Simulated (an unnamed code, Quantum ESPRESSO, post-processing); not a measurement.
Computed results, one entry a study.

## vacuum gap of 5.0 Å between two Co(111) faces: ballistic transmission

The cell holds 12 atoms: 12 Co. Cell: a = 2.489 Å, b = 2.489 Å, c = 27.355 Å, α = 90.0°, β = 90.0°, γ = 60.0°. It derives from Co. Regions: left lead, 6 atoms (6 Co); right lead, 6 atoms (6 Co). The structure is stacked along c, and the current runs across the ab planes.

```
method                                                     : plane-wave DFT, PBEsol, GBRV ultrasoft pseudopotentials (and 3 further levels or steps)
program                                                    : Quantum ESPRESSO 7.5, post-processing and the unnamed code
settings of one run                                        : cutoff 40 Ry, smearing, Marzari-Vanderbilt smearing, smearing width 0.01 Ry, nspin 2, starting magnetization(1) 0.28, SCF threshold 1.00e-7 Ry, gbrv-pbesol-1.5 potentials, collinear spin, 11×11×1 k-mesh, mpi ranks 4, pools 4, omp threads 1, starting moments 1.7 1.7 1.7 1.7 1.7 1.7 1.7 1.7 1.7 1.7 1.7 1.7 μB
notes                                                      : The run is spin-polarised, with a total moment of 19.98 μB a cell (absolute 21.92). The unnamed code finds a step of 1327 meV across the lead’s period inside the junction cell: the lead is too short to be bulk-like, which bears on both codes. Points with over 2.5 times the mean carry 61 % of T, so the mean leans on few points, and the mesh was not tested. The geometry is as built, not relaxed, and the leads are short. Semilocal functionals lack the image potential in a vacuum gap.
conductance from T at the Fermi level, a cell (G₀ = 2e²/h) : 0.0405 G₀
conductance per area                                       : 58.5 S/μm²
spin polarisation of the transmission                      : -0.07
the same conductance by unnamed                            : 0.0378 G₀
```

The junction conducts 0.0405 G₀ a cell at the Fermi level (PBEsol, GBRV ultrasoft). At the Fermi level the junction passes 3.5 % of what the leads offer.

Wall times in the study that this comes from, which may hold more runs than are used here (Co, 12 atoms), on shared hosts:

| program | run | level | k-mesh | cutoff | hardware | runs | wall time |
| --- | --- | --- | --- | --- | --- | --- | --- |
| unnamed code | SCF and transmission | PBEsol, spin-polarised | 11×11×1 | 420 eV | 4 threads of Arm Neoverse V1 | 1 | 39 s |

Each time is that of one step. Some steps read the files of earlier runs, which need not all be listed here.

[Logs are printed without paths, hosts, clocks, repeated set-up lines and the standing remarks that a program may print on its own settings, such as how far it seeks lower states.]

[Hosts, paths, dates, database ids (printed as entryN), source tags and the programs' standing remarks are cut or masked in the printed files.]

[Maps of the electrostatic potential energy from the unnamed code leave out the sawtooth potential of an applied field or a dipole correction, so their vacuum need not be flat; planar profiles and work functions include it.]
